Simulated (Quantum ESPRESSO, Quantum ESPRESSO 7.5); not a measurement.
# Conductance against width: MgO(001) barriers between TiN(100) leads

Wanted: T at the Fermi level along a series, and its decay constant, for MgO(001) barriers between TiN(100) leads.

Method: plane-wave DFT, PBE, PseudoDojo norm-conserving pseudopotentials, in Quantum ESPRESSO 7.5.

**1. The starting structure**

The cell holds 28 atoms: 13 Ti, 13 N, 1 Mg and 1 O. Cell: a = 3.005 Å, b = 3.005 Å, c = 29.765 Å, α = 90.0°, β = 90.0°, γ = 90.0°. It derives from MgO. Regions: left lead, 12 atoms (6 Ti and 6 N); channel, 4 atoms (1 Mg, 1 O, 1 Ti and 1 N); right lead, 12 atoms (6 Ti and 6 N). The structure is stacked along c, and the current runs across the ab planes.

This run has no spin polarisation although its electron count is odd. A spin-polarised state was not tried and may lie lower.

**2. Self-consistent run, 1 layer**

One periodic cell holds a stretch of lead, the junction and more lead; the atoms stay as built.

The input, j0.scf.in:

```
&control
  prefix = 'j0.scf'
  outdir = './out'
  pseudo_dir = './pseudo'
  calculation = 'scf'
  tprnfor = .true.
/
&system
  ibrav = 0
  nat = 28
  ntyp = 4
  ecutwfc = 76
  ecutrho = 304
  occupations = 'smearing'
  smearing = 'mv'
  degauss = 0.01
/
&electrons
  conv_thr = 1e-07
  mixing_beta = 0.25
  electron_maxstep = 120
  mixing_mode = 'local-TF'
/
ATOMIC_SPECIES
  Ti  47.8670  Ti.dojo-sr-pbe-0.4.1-standard.upf
  N   14.0070  N.dojo-sr-pbe-0.4.1-standard.upf
  Mg  24.3050  Mg.dojo-sr-pbe-0.4.1-standard.upf
  O   15.9990  O.dojo-sr-pbe-0.4.1-standard.upf
CELL_PARAMETERS angstrom
  3.00520382004283 0.00000000000000 0.00000000000000
  0.00000000000000 3.00520382004283 0.00000000000000
  0.00000000000000 0.00000000000000 29.76503532179931
ATOMIC_POSITIONS crystal
  Ti  0.000000000000 0.000000000000 0.000000000000
  N   0.500000000000 0.500000000000 0.000000000000
  Ti  0.500000000000 0.500000000000 0.071392490451
  N   0.000000000000 0.000000000000 0.071392490451
  Ti  0.000000000000 0.000000000000 0.142784980903
  N   0.500000000000 0.500000000000 0.142784980903
  Ti  0.500000000000 0.500000000000 0.214177471354
  N   0.000000000000 0.000000000000 0.214177471354
  Ti  0.000000000000 0.000000000000 0.285569961806
  N   0.500000000000 0.500000000000 0.285569961806
  Ti  0.500000000000 0.500000000000 0.356962452257
  N   0.000000000000 0.000000000000 0.356962452257
  Mg  0.000000000000 0.000000000000 0.428607509549
  O   0.500000000000 0.500000000000 0.428607509549
  Ti  0.500000000000 0.500000000000 0.500252566840
  N   0.000000000000 0.000000000000 0.500252566840
  Ti  0.000000000000 0.000000000000 0.571645057291
  N   0.500000000000 0.500000000000 0.571645057291
  Ti  0.500000000000 0.500000000000 0.643037547743
  N   0.000000000000 0.000000000000 0.643037547743
  Ti  0.000000000000 0.000000000000 0.714430038194
  N   0.500000000000 0.500000000000 0.714430038194
  Ti  0.500000000000 0.500000000000 0.785822528646
  N   0.000000000000 0.000000000000 0.785822528646
  Ti  0.000000000000 0.000000000000 0.857215019097
  N   0.500000000000 0.500000000000 0.857215019097
  Ti  0.500000000000 0.500000000000 0.928607509549
  N   0.000000000000 0.000000000000 0.928607509549
K_POINTS automatic
  8 8 1 0 0 0
```

The run is started by

```bash
OMP_NUM_THREADS=1 mpirun -n 8 pw.x -nk 4 -in j0.scf.in > j0.scf.out
```

What it wrote:

```text
Program PWSCF v.7.5 starts
[citation notice left out]

     Parallel version (MPI & OpenMP), running on       8 processor cores
     Number of MPI processes:                 8
     Threads/MPI process:                     1

     MPI processes distributed on     1 nodes
[...]
Current dimensions of program PWSCF are:
     Max number of different atomic species (ntypx) = 10
     Max number of k-points (npk) =  40000
     Max angular momentum in pseudopotentials (lmaxx) =  4
     Message from routine setup:
     using ibrav=0 with symmetry is DISCOURAGED, use correct ibrav instead

     K-points division:     npool     =       4
     R & G space division:  proc/nbgrp/npool/nimage =       2
     Subspace diagonalization in iterative solution of the eigenvalue problem:
     a serial algorithm will be used

     Parallelization info
     --------------------
     sticks:   dense  smooth     PW     G-vecs:    dense   smooth      PW
     Min         388     388    116                81140    81140   13162
     Max         389     389    117                81173    81173   13177
     Sum         777     777    233               162313   162313   26339

     Using Slab Decomposition

     bravais-lattice index     =            0
     lattice parameter (alat)  =       5.6790  a.u.
     unit-cell volume          =    1814.0567 (a.u.)^3
     number of atoms/cell      =           28
     number of atomic types    =            4
     number of electrons       =       237.00
     number of Kohn-Sham states=          143
     kinetic-energy cutoff     =      76.0000  Ry
     charge density cutoff     =     304.0000  Ry
     scf convergence threshold =      1.0E-07
     mixing beta               =       0.2500
     number of iterations used =            8  local-TF  mixing
     Exchange-correlation= PBE
                           (   1   4   3   4   0   0   0)

     celldm(1)=   5.679012  celldm(2)=   0.000000  celldm(3)=   0.000000
     celldm(4)=   0.000000  celldm(5)=   0.000000  celldm(6)=   0.000000

     crystal axes: (cart. coord. in units of alat)
               a(1) = (   1.000000   0.000000   0.000000 )
               a(2) = (   0.000000   1.000000   0.000000 )
               a(3) = (   0.000000   0.000000   9.904498 )

     reciprocal axes: (cart. coord. in units 2 pi/alat)
               b(1) = (  1.000000  0.000000  0.000000 )
               b(2) = (  0.000000  1.000000  0.000000 )
               b(3) = (  0.000000  0.000000  0.100964 )

     PseudoPot. # 1 for Ti read from file:
     ./pseudo/Ti.dojo-sr-pbe-0.4.1-standard.upf
     Pseudo is Norm-conserving + core correction, Zval = 12.0
     Generated using ONCVPSP code by D. R. Hamann
     Using radial grid of 1586 points,  6 beta functions with:
                l(1) =   0
                l(2) =   0
                l(3) =   1
                l(4) =   1
                l(5) =   2
                l(6) =   2

     PseudoPot. # 2 for N  read from file:
     ./pseudo/N.dojo-sr-pbe-0.4.1-standard.upf
     Pseudo is Norm-conserving + core correction, Zval =  5.0
     Generated using ONCVPSP code by D. R. Hamann
     Using radial grid of 1058 points,  4 beta functions with:
                l(1) =   0
                l(2) =   0
                l(3) =   1
                l(4) =   1

     PseudoPot. # 3 for Mg read from file:
     ./pseudo/Mg.dojo-sr-pbe-0.4.1-standard.upf
     Pseudo is Norm-conserving, Zval = 10.0
     Generated using ONCVPSP code by D. R. Hamann
     Using radial grid of 1510 points,  4 beta functions with:
                l(1) =   0
                l(2) =   0
                l(3) =   1
                l(4) =   1

     PseudoPot. # 4 for O  read from file:
     ./pseudo/O.dojo-sr-pbe-0.4.1-standard.upf
     Pseudo is Norm-conserving + core correction, Zval =  6.0
     Generated using ONCVPSP code by D. R. Hamann
     Using radial grid of  936 points,  5 beta functions with:
                l(1) =   0
                l(2) =   0
                l(3) =   1
                l(4) =   1
                l(5) =   2

     atomic species   valence    mass     pseudopotential
     Ti               12.00    47.86700     Ti( 1.00)
     N                 5.00    14.00700     N ( 1.00)
     Mg               10.00    24.30500     Mg( 1.00)
     O                 6.00    15.99900     O ( 1.00)

      8 Sym. Ops. (no inversion) found

   Cartesian axes

     site n.     atom                  positions (alat units)
         1        Ti     tau(   1) = (   0.0000000   0.0000000   0.0000000  )
         2        N      tau(   2) = (   0.5000000   0.5000000   0.0000000  )
         3        Ti     tau(   3) = (   0.5000000   0.5000000   0.7071068  )
         4        N      tau(   4) = (   0.0000000   0.0000000   0.7071068  )
         5        Ti     tau(   5) = (   0.0000000   0.0000000   1.4142136  )
         6        N      tau(   6) = (   0.5000000   0.5000000   1.4142136  )
         7        Ti     tau(   7) = (   0.5000000   0.5000000   2.1213203  )
         8        N      tau(   8) = (   0.0000000   0.0000000   2.1213203  )
         9        Ti     tau(   9) = (   0.0000000   0.0000000   2.8284271  )
        10        N      tau(  10) = (   0.5000000   0.5000000   2.8284271  )
        11        Ti     tau(  11) = (   0.5000000   0.5000000   3.5355339  )
        12        N      tau(  12) = (   0.0000000   0.0000000   3.5355339  )
        13        Mg     tau(  13) = (   0.0000000   0.0000000   4.2451422  )
        14        O      tau(  14) = (   0.5000000   0.5000000   4.2451422  )
        15        Ti     tau(  15) = (   0.5000000   0.5000000   4.9547506  )
        16        N      tau(  16) = (   0.0000000   0.0000000   4.9547506  )
        17        Ti     tau(  17) = (   0.0000000   0.0000000   5.6618573  )
        18        N      tau(  18) = (   0.5000000   0.5000000   5.6618573  )
        19        Ti     tau(  19) = (   0.5000000   0.5000000   6.3689641  )
        20        N      tau(  20) = (   0.0000000   0.0000000   6.3689641  )
        21        Ti     tau(  21) = (   0.0000000   0.0000000   7.0760709  )
        22        N      tau(  22) = (   0.5000000   0.5000000   7.0760709  )
        23        Ti     tau(  23) = (   0.5000000   0.5000000   7.7831777  )
        24        N      tau(  24) = (   0.0000000   0.0000000   7.7831777  )
        25        Ti     tau(  25) = (   0.0000000   0.0000000   8.4902845  )
        26        N      tau(  26) = (   0.5000000   0.5000000   8.4902845  )
        27        Ti     tau(  27) = (   0.5000000   0.5000000   9.1973913  )
[...]
10.8949  10.9267  11.1643  11.2306  11.3634  11.4045  11.5023  11.5292
    11.5578  11.5923  11.6475  11.7701  11.8658  11.9006  12.0733  12.0801
    12.0977  12.1128  12.1193  12.1453  12.1641  12.2007  12.2168  12.3158
    12.4057  12.4119  12.5358  12.5628  12.6331  12.7153  12.9947  13.1365
    16.2196  16.2423  16.2847  16.3544  16.4425  16.5590  16.5722  16.6821
    16.7504  16.8434  16.9266  16.9325  17.0153  17.0483  17.1093  17.2199
    17.2624  17.3029  17.3821  17.4011  17.4307  17.4986  17.7088  17.9055
    18.0662  18.1201  18.3763  18.3789  18.4215  18.4810  18.6218

          k = 0.0000 0.3750 0.0000 ( 20278 PWs)   bands (ev):

   -59.5707 -41.2302 -41.2299 -41.1287 -41.1287 -41.1173 -41.1095 -41.0960
   -41.0912 -41.0799 -41.0745 -41.0736 -41.0705 -41.0693 -26.3950 -26.3550
   -26.3372 -17.7769 -17.7715 -17.7680 -17.7633 -17.7459 -17.7412 -17.7095
   -17.7050 -17.6758 -17.6660 -17.6393 -17.6137 -17.5688 -17.5338 -17.5195
   -17.4645 -17.4127 -17.3613 -17.3483 -17.3479 -17.3149 -17.3091 -17.2876
   -17.2863 -17.2856 -17.2788 -17.2756 -17.2671 -17.2607 -17.2505 -17.2483
   -17.2407 -17.2382 -17.2320 -17.2286 -17.2250 -17.2191 -17.2101 -17.2065
    -3.5416   1.0295   1.1036   1.2272   1.3779   1.5362   1.6657   1.6928
     1.7088   1.7499   1.7941   1.8282   1.8510   1.8669   8.4885   8.9970
     9.0682   9.1913   9.2082   9.2431   9.5582   9.6624   9.7085   9.7609
     9.9107  10.2327  10.2876  10.5002  10.5493  11.1829  11.1957  11.1960
    11.2018  11.2042  11.2937  11.3267  11.4333  11.4449  11.4688  11.4778
    11.4983  11.5352  11.5670  11.5796  11.5884  11.6093  11.6298  11.6358
    11.6863  11.7739  11.7943  11.8731  11.9969  12.0384  12.2748  12.4603
    17.0572  17.2016  17.3282  17.5026  17.5851  17.6079  17.6105  17.6165
    17.6445  17.6454  17.6806  17.7395  17.7491  17.7562  17.7702  17.8721
    17.9148  18.0355  18.0535  18.0963  18.1536  18.1965  18.2085  18.2534
    18.2675  18.2851  18.3076  18.3292  18.3692  18.4129  18.4166

          k = 0.0000-0.5000 0.0000 ( 20364 PWs)   bands (ev):

   -59.5704 -41.2246 -41.2243 -41.1174 -41.1174 -41.0963 -41.0962 -41.0857
   -41.0835 -41.0834 -41.0821 -41.0821 -41.0728 -41.0728 -26.4012 -26.3543
   -26.3367 -17.8147 -17.8133 -17.8069 -17.8066 -17.7845 -17.7802 -17.7527
   -17.7436 -17.7225 -17.6968 -17.6838 -17.6570 -17.6428 -17.5208 -17.5154
   -17.4018 -17.3877 -17.3584 -17.3522 -17.3381 -17.3377 -17.3183 -17.3124
   -17.2845 -17.2713 -17.2618 -17.2618 -17.2561 -17.2440 -17.2433 -17.2428
   -17.2426 -17.2342 -17.2327 -17.2326 -17.2308 -17.2308 -17.2302 -17.2302
    -3.4602   1.5507   1.5535   1.6012   1.6242   1.7005   1.7032   1.8081
     1.8386   1.9015   1.9213   2.0072   2.0241   2.0261   8.1783   8.6651
     8.6683   8.7437   8.9163   9.0315   9.0549   9.1535   9.4417   9.5261
     9.5572   9.5948   9.7416   9.7814  10.5988  11.2107  11.2152  11.2206
    11.2249  11.2326  11.2599  11.2843  11.2912  11.3049  11.3065  11.3171
    11.3410  11.3647  11.3861  11.4117  11.4461  11.4535  11.4571  11.5153
    11.5154  11.5236  11.5238  11.5447  11.6012  11.6172  11.6723  12.2726
    17.5697  17.6440  17.7148  17.7168  17.7541  17.9038  17.9611  18.0068
    18.0349  18.0675  18.0694  18.0819  18.0915  18.1076  18.1291  18.1963
    18.2187  18.2207  18.2500  18.2844  18.3142  18.3185  18.3218  18.3235
    18.3279  18.3452  18.3951  18.5454  18.5563  18.6392  18.6528

          k = 0.1250 0.1250 0.0000 ( 20227 PWs)   bands (ev):

   -59.5722 -41.2516 -41.2514 -41.1671 -41.1653 -41.1579 -41.1427 -41.1210
   -41.1070 -41.0881 -41.0806 -41.0746 -41.0647 -41.0598 -26.3651 -26.3640
   -26.3393 -17.7063 -17.6935 -17.6583 -17.6516 -17.6376 -17.6122 -17.5695
   -17.5279 -17.4820 -17.4522 -17.4520 -17.4517 -17.4294 -17.4267 -17.4137
   -17.4070 -17.3986 -17.3798 -17.3778 -17.3753 -17.3434 -17.3431 -17.3415
   -17.3122 -17.3026 -17.3000 -17.2818 -17.2778 -17.2682 -17.2631 -17.2463
   -17.2454 -17.2267 -17.2262 -17.2157 -17.2087 -17.2057 -17.1941 -17.1930
    -3.8418   0.0027   0.0881   0.2438   0.4153   0.6377   0.8280   1.0174
     1.1419   1.2129   1.2311   1.2408   1.2570   1.2590   9.4915  10.0517
    10.1970  10.2207  10.4585  10.5337  10.6424  10.6459  10.8384  11.0335
    11.3680  11.5683  12.0056  12.0379  12.0576  12.0980  12.1593  12.2181
    12.2257  12.2372  12.2429  12.2502  12.2569  12.2572  12.2786  12.2937
    12.3638  12.3700  12.4153  12.4950  12.4978  12.5328  12.6306  12.6980
    12.9578  13.1136  13.1466  13.3950  13.4807  13.6519  13.8505  13.8815
    15.5796  15.6029  15.6534  15.7019  15.7555  15.8314  15.9731  16.0226
    16.1474  16.2394  16.3739  16.4372  16.7236  16.8450  17.0945  17.0961
    17.1292  17.1449  17.1921  17.2641  17.4188  17.4679  17.5063  17.6600
    17.9364  17.9812  17.9947  18.1315  18.1643  18.1992  18.3656

[...]
the Fermi energy is    16.7009 ev

!    total energy              =   -1968.33424660 Ry
     estimated scf accuracy    <       0.00000004 Ry
     smearing contrib. (-TS)   =      -0.00167497 Ry
     internal energy E=F+TS    =   -1968.33257163 Ry

     The total energy is F=E-TS. E is the sum of the following terms:
     one-electron contribution =    -419.42994969 Ry
     hartree contribution      =     340.95102010 Ry
     xc contribution           =    -332.52593701 Ry
     ewald contribution        =   -1557.32770503 Ry

     convergence has been achieved in  25 iterations

     Forces acting on atoms (cartesian axes, Ry/au):

     atom    1 type  1   force =     0.00000000    0.00000000   -0.00029927
     atom    2 type  2   force =     0.00000000    0.00000000    0.00027541
     atom    3 type  1   force =     0.00000000    0.00000000    0.00392495
     atom    4 type  2   force =     0.00000000    0.00000000   -0.00286760
     atom    5 type  1   force =     0.00000000    0.00000000   -0.00435125
     atom    6 type  2   force =     0.00000000    0.00000000    0.00302914
     atom    7 type  1   force =     0.00000000    0.00000000    0.00144843
     atom    8 type  2   force =     0.00000000    0.00000000   -0.00174444
     atom    9 type  1   force =     0.00000000    0.00000000    0.00452463
     atom   10 type  2   force =     0.00000000    0.00000000    0.00824451
     atom   11 type  1   force =     0.00000000    0.00000000   -0.06287835
     atom   12 type  2   force =     0.00000000    0.00000000    0.02588136
     atom   13 type  3   force =     0.00000000    0.00000000   -0.00052439
     atom   14 type  4   force =     0.00000000    0.00000000   -0.00007873
     atom   15 type  1   force =     0.00000000    0.00000000    0.06291196
     atom   16 type  2   force =     0.00000000    0.00000000   -0.02583458
     atom   17 type  1   force =     0.00000000    0.00000000   -0.00447813
     atom   18 type  2   force =     0.00000000    0.00000000   -0.00819822
     atom   19 type  1   force =     0.00000000    0.00000000   -0.00139802
     atom   20 type  2   force =     0.00000000    0.00000000    0.00179387
     atom   21 type  1   force =     0.00000000    0.00000000    0.00440276
     atom   22 type  2   force =     0.00000000    0.00000000   -0.00297856
     atom   23 type  1   force =     0.00000000    0.00000000   -0.00387632
     atom   24 type  2   force =     0.00000000    0.00000000    0.00291623
     atom   25 type  1   force =     0.00000000    0.00000000    0.00034385
     atom   26 type  2   force =     0.00000000    0.00000000   -0.00023120
     atom   27 type  1   force =     0.00000000    0.00000000    0.00002110
     atom   28 type  2   force =     0.00000000    0.00000000    0.00002087

     Total force =     0.097668     Total SCF correction =     0.000392

[...]
=------------------------------------------------------------------------------=
   JOB DONE.
=------------------------------------------------------------------------------=
```

Elapsed: 11 min, on 8 MPI ranks of Arm Neoverse N1, shared host; peak memory 2.8 GiB; 89 min of CPU time.

This step gave:

```
free energy  : -26780.5517 eV
Fermi energy : 16.70 eV
```

The run needed 25 iterations to bring the estimated error under 1e-07 Ry; the largest force on any atom, held or free, is 1.62 eV/Å.

[end of part 1 of 4]

[Logs are printed without paths, hosts, clocks, repeated set-up lines and the standing remarks that a program may print on its own settings, such as how far it seeks lower states.]

[Hosts, paths, dates, database ids (printed as entryN), source tags and the programs' standing remarks are cut or masked in the printed files.]

[Maps of the electrostatic potential energy from the unnamed code leave out the sawtooth potential of an applied field or a dipole correction, so their vacuum need not be flat; planar profiles and work functions include it.]
